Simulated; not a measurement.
# Calculated records

### Mo wire along [111], 14 atoms a period: bands along the axis

The cell holds 14 atoms: 14 Mo. Cell: a = 13.503 Å, b = 15.830 Å, c = 2.668 Å, α = 90.0°, β = 90.0°, γ = 90.0°. Vacuum lies along a and b. The structure's axis is c.

| Property | Result |
| --- | --- |
| method | DFT PBE, plane waves, PAW; relaxation of a wire's period; PAW set soft_1 (and 1 further level or step) |
| program | unnamed code |
| settings of one run | cutoff 420 eV, 1×1×30 k-mesh, Fermi-Dirac occupations, smearing width 0.05 eV, PAW set soft 1 |
| cost | 2 runs, 3.8 min in all on 4 threads of Intel Xeon Platinum 8488C (Sapphire Rapids), shared host (the runs of this entry) |
| notes | Values taken over the cell’s volume include its vacuum. |
| cell length, PBE | 2.668 Å |
| ballistic conductance by band crossings, a lower bound, PBE | 16 G₀ |

Under PBE the cell's length is 2.67 Å, and the bands cross the Fermi level 16 times between Γ and Z, which gives a perfect wire at least 16 G₀ (opposite crossings within one step of the path cancel in such a count). No spin was allowed, though thin wires with open d shells can turn magnetic.

[Hosts, paths, dates, database ids (printed as entryN), source tags and the programs' standing remarks are cut or masked in the printed files.]
